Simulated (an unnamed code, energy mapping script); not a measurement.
# Spin model of NaTiS2 in the alpha-NaFeO2 structure from collinear orders

Wanted: the magnetic order of NaTiS2 in the alpha-NaFeO2 structure, its couplings and an estimate of its ordering temperature, by LDA.

Main program and level: unnamed code; LDA; plane waves, collinear spin, no spin–orbit coupling.

Most raw output is cut from this account.

**1. The starting structure**

The structure is trigonal, space group R-3m (No. 166). The conventional cell has a = 3.651 Å, b = 3.651 Å, c = 19.384 Å, α = 90.00°, β = 90.00°, γ = 120.00°. Nearest to Na lie 6 S at 2.80 Å. Nearest to Ti lie 6 S at 2.52 Å. S has 3 Ti at 2.52 Å and 3 Na at 2.80 Å nearest. alpha-NaFeO2 prototype, lattice guessed from radii. Farther neighbours and most contacts between anions are not listed.

As a file:

```cif
data_structure
_symmetry_space_group_name_H-M 'P 1'
_symmetry_Int_Tables_number 1
_cell_length_a 6.7966
_cell_length_b 6.7966
_cell_length_c 6.7966
_cell_angle_alpha 31.163
_cell_angle_beta 31.163
_cell_angle_gamma 31.163
_cell_volume 74.60
loop_
_atom_site_label
_atom_site_type_symbol
_atom_site_fract_x
_atom_site_fract_y
_atom_site_fract_z
_atom_site_occupancy
Na1 Na 0.00000 0.00000 0.00000 1
Ti2 Ti 0.50000 0.50000 0.50000 1
S3 S 0.23833 0.23833 0.23833 1
S4 S 0.76167 0.76167 0.76167 1
```

This cell was built for the study (alpha-NaFeO2 prototype, lattice guessed from radii), not taken from an experiment; the compound need not form in this structure.

The cell was relaxed beforehand in the unnamed code under PBE with U = 3 eV on Ti d, ortho-atomic projectors, D3(BJ) dispersion, from parallel moments.

No correction acts on the open shell here, which makes this the cheap baseline.

**2. Parallel start in cell A (8 atoms)**

Each cell gets its own parallel run on the same mesh, so that most of the mesh error cancels in the differences.

Contents of input.yaml:

```yaml
crystal:
  lattice:
    - [-3.651242108, 0.0, 0.0]
    - [0.0, 6.324136842, 0.0]
    - [1.825621054, -1.054022807, -6.461433199]
  atoms:
    - { symbol: Na, position: [0.0, 0.0, 0.0] }
    - { symbol: Na, position: [0.5, 0.5, 0.0] }
    - { symbol: Ti, position: [0.25, 0.75, 0.5], spin: 1.0 }
    - { symbol: Ti, position: [0.75, 0.25, 0.5], spin: 1.0 }
    - { symbol: S, position: [0.642500726, 0.880833576, 0.285001453] }
    - { symbol: S, position: [0.142500726, 0.380833575, 0.285001453] }
    - { symbol: S, position: [0.857499274, 0.619166424, 0.714998547] }
    - { symbol: S, position: [0.357499274, 0.119166424, 0.714998547] }
magnetization:
  spin_polarized: true
kpoints:
  mp_grid: { grid: [7, 4, 7] }
hamiltonian:
  xc: lda
scf:
  occupations: { method: fermi_dirac, width: 0.05 }
output:
  eigenvalues: true
```

Command:

```sh
dft run input.yaml --threads 4 --pin off --max-ram 8192MiB --backend cpu --events-out ev --progress --plain --runs-dir out
```

Wall time 16 s (4 threads of Arm Neoverse V1, shared host); peak memory 0.82 GiB; 62 s of CPU time.

Spin moment in the sphere by atom:

```
atom  spin moment in the sphere (μB)
 Na1                           0.000
 Na2                           0.000
 Ti3                           0.438
 Ti4                           0.438
  S5                          -0.002
  S6                          -0.002
  S7                          -0.002
  S8                          -0.002
```

The run ends ferromagnetic.

**3. Run 2 (compensated +−; cell A, 8 atoms)**

Reversing part of the moments probes the couplings between the two sets.

Changes to input.yaml since step 2:

```diff
@@ -9,3 +9,3 @@
     - { symbol: Ti, position: [0.25, 0.75, 0.5], spin: 1.0 }
-    - { symbol: Ti, position: [0.75, 0.25, 0.5], spin: 1.0 }
+    - { symbol: Ti, position: [0.75, 0.25, 0.5], spin: -1.0 }
     - { symbol: S, position: [0.642500726, 0.880833576, 0.285001453] }
```

Run time: 32 s. Hardware: 4 threads; peak memory 0.84 GiB; 2.1 min of CPU time.

Spin moment in the sphere by atom:

(Unchanged from step 2.)

The run ends ferromagnetic, not as typed: a moment turned or collapsed in the SCF or in the program's search for a lower state.

**4. Order 3: parallel, cell B of 12 atoms**

A new cell needs its own zero of energy.

Contents of input.yaml:

```yaml
crystal:
  lattice:
    - [1.825621054, -3.162068421, 0.0]
    - [-1.825621054, -1.054022807, -6.461433199]
    - [7.302484216, 6.324136842, 0.0]
  atoms:
    - { symbol: Na, position: [0.0, 0.0, 0.0] }
    - { symbol: Na, position: [0.666666667, 0.0, 0.333333333] }
    - { symbol: Na, position: [0.333333333, 0.0, 0.666666667] }
    - { symbol: Ti, position: [0.833333333, 0.5, 0.666666667], spin: 1.0 }
    - { symbol: Ti, position: [0.5, 0.5, 0.0], spin: 1.0 }
    - { symbol: Ti, position: [0.166666667, 0.5, 0.333333333], spin: 1.0 }
    - { symbol: S, position: [0.920555717, 0.285001453, 0.841111434] }
    - { symbol: S, position: [0.587222384, 0.285001453, 0.174444767] }
    - { symbol: S, position: [0.25388905, 0.285001453, 0.507778101] }
    - { symbol: S, position: [0.74611095, 0.714998547, 0.492221899] }
    - { symbol: S, position: [0.412777616, 0.714998547, 0.825555233] }
    - { symbol: S, position: [0.079444283, 0.714998547, 0.158888566] }
magnetization:
  spin_polarized: true
kpoints:
  mp_grid: { grid: [7, 4, 7] }
hamiltonian:
  xc: lda
scf:
  occupations: { method: fermi_dirac, width: 0.05 }
output:
  eigenvalues: true
```

The job ended after 35 s (4 threads; peak memory 1.4 GiB).

The run ends ferromagnetic. For each magnetic atom its energy differs from the parallel run of the first cell by -1.00 meV, an error that one common reference would have brought in.

**5. Run 4 (uncompensated ++−; cell B, 12 atoms)**

Changes to input.yaml since step 4:

```diff
@@ -11,3 +11,3 @@
     - { symbol: Ti, position: [0.5, 0.5, 0.0], spin: 1.0 }
-    - { symbol: Ti, position: [0.166666667, 0.5, 0.333333333], spin: 1.0 }
+    - { symbol: Ti, position: [0.166666667, 0.5, 0.333333333], spin: -1.0 }
     - { symbol: S, position: [0.920555717, 0.285001453, 0.841111434] }
```

It took 49 s on 4 threads; peak memory 1.4 GiB.

The run ends ferromagnetic, not as typed: a moment turned or collapsed in the SCF or in the program's search for a lower state.

**6. Parallel start in cell C (8 atoms)**

Contents of input.yaml:

```yaml
crystal:
  lattice:
    - [1.825621054, -3.162068421, 0.0]
    - [3.651242108, 0.0, 0.0]
    - [1.825621054, -1.054022807, 12.922866398]
  atoms:
    - { symbol: Na, position: [0.0, 0.0, 0.0] }
    - { symbol: Na, position: [0.5, 0.5, 0.5] }
    - { symbol: Ti, position: [0.75, 0.75, 0.75], spin: 1.0 }
    - { symbol: Ti, position: [0.25, 0.25, 0.25], spin: 1.0 }
    - { symbol: S, position: [0.880833576, 0.880833576, 0.357499274] }
    - { symbol: S, position: [0.380833575, 0.380833575, 0.857499274] }
    - { symbol: S, position: [0.619166424, 0.619166424, 0.142500726] }
    - { symbol: S, position: [0.119166424, 0.119166424, 0.642500727] }
magnetization:
  spin_polarized: true
kpoints:
  mp_grid: { grid: [8, 8, 8] }
hamiltonian:
  xc: lda
scf:
  occupations: { method: fermi_dirac, width: 0.05 }
output:
  eigenvalues: true
```

Wall time 1.7 min (4 threads); peak memory 1.9 GiB.

The run ends antiferromagnetic, not as typed: a moment turned or collapsed in the SCF or in the program's search for a lower state.

**7. Order 6: parallel, cell D of 8 atoms**

This run holds the same structure in another cell (b 3.651 → 6.324 Å, c 13.094 → 6.797 Å, α 82.0 → 108.1°, β 82.0 → 90.0°, γ 60.0 → 90.0°).

Contents of input.yaml:

```yaml
crystal:
  lattice:
    - [-1.825621054, 3.162068421, 0.0]
    - [-5.476863162, -3.162068421, 0.0]
    - [1.825621054, 1.054022807, 6.461433199]
  atoms:
    - { symbol: Na, position: [0.5, 0.5, 0.0] }
    - { symbol: Na, position: [0.0, 0.0, 0.0] }
    - { symbol: Ti, position: [0.5, 0.0, 0.5], spin: 1.0 }
    - { symbol: Ti, position: [0.0, 0.5, 0.5], spin: 1.0 }
    - { symbol: S, position: [0.5, 0.738332849, 0.714998547] }
    - { symbol: S, position: [0.0, 0.238332849, 0.714998547] }
    - { symbol: S, position: [0.5, 0.261667151, 0.285001453] }
    - { symbol: S, position: [0.0, 0.761667151, 0.285001453] }
magnetization:
  spin_polarized: true
kpoints:
  mp_grid: { grid: [7, 5, 4] }
hamiltonian:
  xc: lda
scf:
  occupations: { method: fermi_dirac, width: 0.05 }
output:
  eigenvalues: true
```

Run time: 13 s. Hardware: 4 threads; peak memory 0.72 GiB.

The run ends ferromagnetic. For each magnetic atom its energy differs from the parallel run of the first cell by 0.13 meV, an error that one common reference would have brought in.

**8. Order 7: compensated +−, cell D of 8 atoms**

Changes to input.yaml since step 7:

```diff
@@ -9,3 +9,3 @@
     - { symbol: Ti, position: [0.5, 0.0, 0.5], spin: 1.0 }
-    - { symbol: Ti, position: [0.0, 0.5, 0.5], spin: 1.0 }
+    - { symbol: Ti, position: [0.0, 0.5, 0.5], spin: -1.0 }
     - { symbol: S, position: [0.5, 0.738332849, 0.714998547] }
```

Run time: 21 s. Hardware: 4 threads; peak memory 0.74 GiB.

The run ends ferromagnetic, not as typed: a moment turned or collapsed in the SCF or in the program's search for a lower state.

**9. Run 8 (parallel; cell E, 12 atoms)**

The parallel order again, as the reference for this cell.

Contents of input.yaml:

```yaml
crystal:
  lattice:
    - [-5.476863162, -3.162068421, 0.0]
    - [-5.476863162, 3.162068421, 0.0]
    - [-1.825621054, -1.054022807, -6.461433199]
  atoms:
    - { symbol: Na, position: [0.666666667, 0.666666667, 0.0] }
    - { symbol: Na, position: [0.333333333, 0.333333333, 0.0] }
    - { symbol: Na, position: [0.0, 0.0, 0.0] }
    - { symbol: Ti, position: [0.166666667, 0.666666667, 0.5], spin: 1.0 }
    - { symbol: Ti, position: [0.833333333, 0.333333333, 0.5], spin: 1.0 }
    - { symbol: Ti, position: [0.5, 0.0, 0.5], spin: 1.0 }
    - { symbol: S, position: [0.904999516, 0.666666667, 0.285001453] }
    - { symbol: S, position: [0.571666182, 0.333333333, 0.285001453] }
    - { symbol: S, position: [0.238332849, 0.0, 0.285001453] }
    - { symbol: S, position: [0.428333818, 0.666666667, 0.714998547] }
    - { symbol: S, position: [0.095000484, 0.333333333, 0.714998547] }
    - { symbol: S, position: [0.761667151, 0.0, 0.714998547] }
magnetization:
  spin_polarized: true
kpoints:
  mp_grid: { grid: [5, 5, 4] }
hamiltonian:
  xc: lda
scf:
  occupations: { method: fermi_dirac, width: 0.05 }
output:
  eigenvalues: true
```

The job ended after 23 s (4 threads; peak memory 1.1 GiB; 88 s of CPU time).

The run ends ferromagnetic. For each magnetic atom its energy differs from the parallel run of the first cell by 2.64 meV, an error that one common reference would have brought in.

**10. Order 9: uncompensated ++−, cell E of 12 atoms**

Changes to input.yaml since step 9:

```diff
@@ -11,3 +11,3 @@
     - { symbol: Ti, position: [0.833333333, 0.333333333, 0.5], spin: 1.0 }
-    - { symbol: Ti, position: [0.5, 0.0, 0.5], spin: 1.0 }
+    - { symbol: Ti, position: [0.5, 0.0, 0.5], spin: -1.0 }
     - { symbol: S, position: [0.904999516, 0.666666667, 0.285001453] }
```

It took 43 s on 4 threads; peak memory 1.1 GiB; 2.8 min of CPU time.

The run ends ferromagnetic, not as typed: a moment turned or collapsed in the SCF or in the program's search for a lower state.

**11. The fit**

Each energy difference is a sum of couplings weighted by the pairs that the order reverses. A few near shells are fitted to the differences by least squares. Energies are those extrapolated to zero occupation width, not the free energies F.

The orders side by side; each is measured from the parallel order in the same cell and on the same mesh:

```
                                                   order  atoms  energy (meV a magnetic atom)  moments (μB)  moments kept as typed
                                      parallel in cell A      8                          0.00          0.44                    yes
   compensated +− in cell A (typed; ended ferromagnetic)      8                          0.00          0.44                     no
                                      parallel in cell B     12                          0.00          0.46                    yes
uncompensated ++− in cell B (typed; ended ferromagnetic)     12                          0.00          0.46                     no
     parallel in cell C (typed; ended antiferromagnetic)      8                             -          0.46                     no
                                      parallel in cell D      8                          0.00          0.45                    yes
   compensated +− in cell D (typed; ended ferromagnetic)      8                          0.00          0.45                     no
                                      parallel in cell E     12                          0.00          0.45                    yes
uncompensated ++− in cell E (typed; ended ferromagnetic)     12                          0.00          0.45                     no
```

No pair of orders in one cell converged with its signs kept, so no coupling can be fitted.

**12. Summary of results**

```json
{
 "couplings": "not obtained"
}
```

**Reading.** No pair of a parallel and an opposed order came out as typed: 0 of 9 runs did not finish, and those that did end ferromagnetic and antiferromagnetic. That shows what these starts end on, not which order is the ground state.

[Logs and program files are shortened in this print: banners, set-up blocks, solver, clock and traceback lines can be left out without a mark of their own.]

[Logs are printed without paths, hosts, clocks, repeated set-up lines and the standing remarks that a program may print on its own settings, such as how far it seeks lower states.]

[Hosts, paths, dates, database ids (printed as entryN), source tags and the programs' standing remarks are cut or masked in the printed files.]

[Where a cell is said to come from a database of computed structures, the database is the Materials Project.]
